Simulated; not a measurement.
## Pd(111) / 4 layers Ru(0001) / Pd(111): conductance against the set of pseudopotentials

A convergence study of Pd(111) / 4 layers Ru(0001) / Pd(111) over the set of pseudopotentials.

Calculated with an electronic-structure code; plane-wave DFT, PBE, JTH PAW files; ballistic transport by layer matching (Landauer), zero bias, in the first sound run; inputs show where later runs differ.

Report form: the programs' logs are mostly left out.

**1. Set-up**

The cell holds 14 atoms: 10 Pd and 4 Ru. Cell: a = 2.751 Å, b = 2.751 Å, c = 30.745 Å, α = 90.0°, β = 90.0°, γ = 120.0°. It derives from Pd and Ru. Regions: lead, 10 atoms (10 Pd); films, 4 atoms (4 Ru). The structure is stacked along c, and the current runs across the ab planes.

**2. Rung 1**

This rung of a ladder sets the set of pseudopotentials to jth, with a cutoff of 1800 eV. Energies from -0.27 to 0.27 eV in steps of 0.036 eV cover the slope of the Fermi function at 300 K, so the program can form a conductance.

input.yaml

```yaml
crystal:
  lattice:
    - [2.7505039575, 0.0, 0.0]
    - [-1.3752519787, 2.3820063004, 0.0]
    - [0.0, 0.0, 30.7454579997]
  atoms:
    - { symbol: Pd, position: [0.0, 0.0, 0.036522095] }
    - { symbol: Pd, position: [0.3333333333, 0.6666666667, 0.1095662851] }
    - { symbol: Pd, position: [0.6666666667, 0.3333333333, 0.1826104751] }
    - { symbol: Pd, position: [0.0, 0.0, 0.2556546652] }
    - { symbol: Ru, position: [0.3333333333, 0.6666666667, 0.3258715226] }
    - { symbol: Ru, position: [0.6666666667, 0.3333333333, 0.3932610475] }
    - { symbol: Ru, position: [0.3333333333, 0.6666666667, 0.4606505724] }
    - { symbol: Ru, position: [0.6666666667, 0.3333333333, 0.5280400973] }
    - { symbol: Pd, position: [0.0, 0.0, 0.5982569548] }
    - { symbol: Pd, position: [0.3333333333, 0.6666666667, 0.6713011448] }
    - { symbol: Pd, position: [0.6666666667, 0.3333333333, 0.7443453348] }
    - { symbol: Pd, position: [0.0, 0.0, 0.8173895249] }
    - { symbol: Pd, position: [0.3333333333, 0.6666666667, 0.8904337149] }
    - { symbol: Pd, position: [0.6666666667, 0.3333333333, 0.963477905] }
kpoints:
  mp_grid: { grid: [13, 13, 1] }
hamiltonian:
  xc: pbe
  pseudopotentials: { kind: paw, source: jth }
scf:
  occupations: { method: fermi_dirac, width: 0.1 }
output:
  transmission:
    leads: [[0, 1]]
    kmesh: [20, 20]
    e_range: [-0.27, 0.27]
    de: 0.036
```

The run is started by

```sh
dft run input.yaml --threads 4 --pin off --max-ram 8192MiB --backend cpu --events-out ev --progress --plain --runs-dir out
```

The job ended after 19 min (4 threads of Intel Xeon Platinum 8488C (Sapphire Rapids), shared host; peak memory 6.1 GiB).

Numbers from this step:

| Quantity | Value |
| --- | --- |
| free energy | -93157.3092 eV |
| energy at zero smearing | -93156.9676 eV |
| Fermi energy | 24.24 eV |
| cell area | 6.552 Å² |
| step of the lead's potential | 5.4 meV |
| ballistic conductance of the lead | 1.56e15 S/m² |
| estimated errors of the lead's conductance | 0, 5, 15.5 % (band edges, k-mesh, distance from neutral) |
| lead conductance per cell | 1.320 G₀ |
| conductance of the junction | 6.40e14 S/m² |
| junction conductance per cell | 0.5415 G₀ |
| estimated errors of the junction's conductance | 0.2, 1.1, 11.5, 6.9, 5 % (energy step, band edges, k-mesh, leads' steps, distance from neutral) |
| area resistance that the stack adds (contact term taken off, spin by spin) | 0.9212 fΩ m² |

Per spin. Table of transmission, zone mean by energy, zero at the Fermi level:

```csv
energy (eV),"transmission, zone mean"
-0.270,0.797
-0.234,0.766
-0.198,0.780
-0.162,0.718
-0.126,0.706
-0.090,0.636
-0.054,0.546
-0.018,0.531
0.018,0.538
0.054,0.521
0.090,0.525
0.126,0.504
0.162,0.488
0.198,0.401
0.234,0.347
0.270,0.288
```

Per spin. Open channels, zone mean, lead against energy, zero at the Fermi level:

```csv
energy (eV),"open channels, zone mean, lead"
-0.270,1.88
-0.234,2.00
-0.198,2.01
-0.162,2.16
-0.126,1.97
-0.090,1.75
-0.054,1.58
-0.018,1.32
0.018,1.29
0.054,1.07
0.090,0.932
0.126,0.887
0.162,0.858
0.198,0.873
0.234,0.618
0.270,0.497
```

Transmission over k1 and k2. At -0.0180 eV from the Fermi level (the log's summary may quote the solved energy on the other side of it).

Ten even steps from '0' (0.00) to '9' (1.49):
```
32166666612356566565
61510060015166420246
16192311329161520025
56020420240206560006
56034640046430656226
56612462026421665545
16010025005200106166
66032000404000230665
31124420044002442113
22590665446445660952
33112442004400244211
65660320004040002306
16616010025005200106
55455661246202642166
56226560346400464306
56000656020420240206
15200251619231132916
66420246615100600151
35656656532166666612
23615551632361555163
```
Columns: k1 (b1) from -0.5 to 0.45; rows upwards: k2 (b2) from -0.5 to 0.45.

The lead's potential steps by 5.4 meV from period to period, small in itself. The program estimates the junction's conductance to 12 % from the k-mesh, 5 % from the leads' distance from neutral and 6.9 % from their steps.

By hand: 1/G − 1/G_lead = 1/0.6403 − 1/1.561 = 0.921 fΩ m² with G in 10¹⁵ S/m².

**3. Rung 2, cutoff 1142.88 eV**

This rung of a ladder sets the set of pseudopotentials to nc-default, with a cutoff of 1142.88 eV.

This step: plane-wave DFT, PBE, norm-conserving files; ballistic transport by layer matching (Landauer), zero bias.

Changes to input.yaml since step 2:

```diff
@@ -24,3 +24,3 @@
   xc: pbe
-  pseudopotentials: { kind: paw, source: jth }
+  pseudopotentials: { kind: nc }
 scf:
```

Run time: 6.1 min. Hardware: 4 threads; peak memory 3.1 GiB.

This step gave:

* free energy: -47859.2653 eV
* energy at zero smearing: -47858.9234 eV
* Fermi energy: 20.98 eV
* step of the lead's potential: 5.5 meV
* ballistic conductance of the lead: 1.57e15 S/m²
* estimated errors of the lead's conductance: 0, 5, 15.4 % (band edges, k-mesh, distance from neutral)
* lead conductance per cell: 1.327 G₀
* conductance of the junction: 6.36e14 S/m²
* junction conductance per cell: 0.5376 G₀
* estimated errors of the junction's conductance: 0.3, 1.8, 11.6, 6.5, 5.1 % (energy step, band edges, k-mesh, leads' steps, distance from neutral)
* area resistance that the stack adds (contact term taken off, spin by spin): 0.9356 fΩ m²

The conductance of the junction is 6.4e14 S/m², 0.71 % under the 6.4e14 S/m² of the last finished run, within the error estimates, leads' steps apart, of 12 and 12 %.

**4. Rung 3, cutoff 1142.88 eV**

This rung of a ladder sets the set of pseudopotentials to nc-standard, with a cutoff of 1142.88 eV.

This step: plane-wave DFT, PBE, norm-conserving files (standard); ballistic transport by layer matching (Landauer), zero bias.

Changes to input.yaml since step 3:

```diff
@@ -24,3 +24,3 @@
   xc: pbe
-  pseudopotentials: { kind: nc }
+  pseudopotentials: { kind: nc, accuracy: standard }
 scf:
```

The job ended after 5.8 min (4 threads; peak memory 3 GiB; 21 min of CPU time).

Numbers from this step:

```yaml
free_energy: -47870.5722 eV
energy_at_zero_smearing: -47870.2300 eV
estimated_errors_of_the_lead_s_conductance: 0, 5, 15.3 % (band edges, k-mesh, distance from neutral)
lead_conductance_per_cell: 1.325 G₀
junction_conductance_per_cell: 0.5380 G₀
estimated_errors_of_the_junction_s_conductance: 0.4, 0, 11.5, 59.4, 5 % (energy step, band edges, k-mesh, leads' steps, distance from neutral)
area_resistance_that_the_stack_adds_contact_term_taken_off_spin_by_spin: 0.9336 fΩ m²
```

Per spin. Table of transmission, zone mean by energy, zero at the Fermi level:

```csv
energy (eV),"transmission, zone mean"
-0.270,0.783
-0.234,0.759
-0.198,0.772
-0.162,0.712
-0.126,0.699
-0.090,0.615
-0.054,0.544
-0.018,0.528
0.018,0.533
0.054,0.511
0.090,0.526
0.126,0.502
0.162,0.478
0.198,0.395
0.234,0.348
0.270,0.286
```

The conductance of the junction is 6.4e14 S/m², 0.077 % over the 6.4e14 S/m² of the last finished run, within the error estimates, leads' steps apart, of 12 and 12 %. The estimate from the leads' steps, 59 %, is larger still.

**5. Rung 4, cutoff 660 eV**

This rung of a ladder sets the set of pseudopotentials to dft, with a cutoff of 660 eV.

This step: plane-wave DFT, PBE, PAW files; ballistic transport by layer matching (Landauer), zero bias.

Changes to input.yaml since step 4:

```diff
@@ -24,3 +24,3 @@
   xc: pbe
-  pseudopotentials: { kind: nc, accuracy: standard }
+  pseudopotentials: { kind: paw, source: dft }
 scf:
```

Elapsed: 2.6 min, on 4 threads; peak memory 2 GiB; 6.8 min of CPU time.

Numbers from this step:

| Property | Result |
| --- | --- |
| free energy | -93260.7621 eV |
| energy at zero smearing | -93260.4204 eV |
| Fermi energy | 20.42 eV |
| estimated errors of the lead's conductance | 0, 5, 15.2 % (band edges, k-mesh, distance from neutral) |
| lead conductance per cell | 1.326 G₀ |
| junction conductance per cell | 0.5382 G₀ |
| estimated errors of the junction's conductance | 0.1, 0, 11.5, 8.5, 4.9 % (energy step, band edges, k-mesh, leads' steps, distance from neutral) |
| area resistance that the stack adds (contact term taken off, spin by spin) | 0.9334 fΩ m² |

The conductance of the junction is 6.4e14 S/m², 0.033 % over the 6.4e14 S/m² of the last finished run, within the error estimates, leads' steps apart, of 12 and 12 %.

**6. All levels side by side**

Times are for 4 threads of Intel Xeon Platinum 8488C (Sapphire Rapids), shared host. The runs compared:

```csv
no.,rung,conductance of the junction (S/m²),"area resistance that the stack adds (contact term taken off, spin by spin) (fΩ m²)",time,memory (GiB)
1,jth,6.40e14,0.9212,19 min,6.1
2,nc-default,6.36e14,0.9356,6.1 min,3.1
3,nc-standard,6.36e14,0.9336,5.8 min,3.0
4,dft,6.36e14,0.9334,2.6 min,2.0
```

The runs together. The transmission, zone mean by energy, zero at the Fermi level:

```csv
energy (eV),jth,nc-default,nc-standard,dft
-0.270,0.797,0.785,0.783,0.778
-0.234,0.766,0.760,0.759,0.760
-0.198,0.780,0.772,0.772,0.773
-0.162,0.718,0.712,0.712,0.712
-0.126,0.706,0.700,0.699,0.700
-0.090,0.636,0.615,0.615,0.615
-0.054,0.546,0.545,0.544,0.544
-0.018,0.531,0.527,0.528,0.528
0.018,0.538,0.533,0.533,0.533
0.054,0.521,0.511,0.511,0.512
0.090,0.525,0.525,0.526,0.526
0.126,0.504,0.503,0.502,0.503
0.162,0.488,0.479,0.478,0.481
0.198,0.401,0.396,0.395,0.398
0.234,0.347,0.349,0.348,0.349
0.270,0.288,0.286,0.286,0.286
```

**7. What came out**

| Property | Result |
| --- | --- |
| conductance, set of pseudopotentials jth | 0.6403×10¹⁵ S/m² |
| conductance, set of pseudopotentials nc-default | 0.6358×10¹⁵ S/m² |
| conductance, set of pseudopotentials nc-standard | 0.6363×10¹⁵ S/m² |
| conductance, set of pseudopotentials dft | 0.6365×10¹⁵ S/m² |

In words: Over the ladder the conductance spans 0.72 %. The choices span 0.72 % in the conductance and a factor of 7.4 in time; none of them is the reference. The program's error estimate for the conductance, leads' steps apart, is near 12 %. The program's estimate of the error from the leads' steps alone runs to 59 %, although the steps are small; only longer leads would test it. Ru(0001) is stretched by 1.7 % in plane to fit Pd(111), at its own atomic volume.

[Logs are printed without paths, hosts, clocks, repeated set-up lines and the standing remarks that a program may print on its own settings, such as how far it seeks lower states.]

[Hosts, paths, dates, database ids (printed as entryN), source tags and the programs' standing remarks are cut or masked in the printed files.]
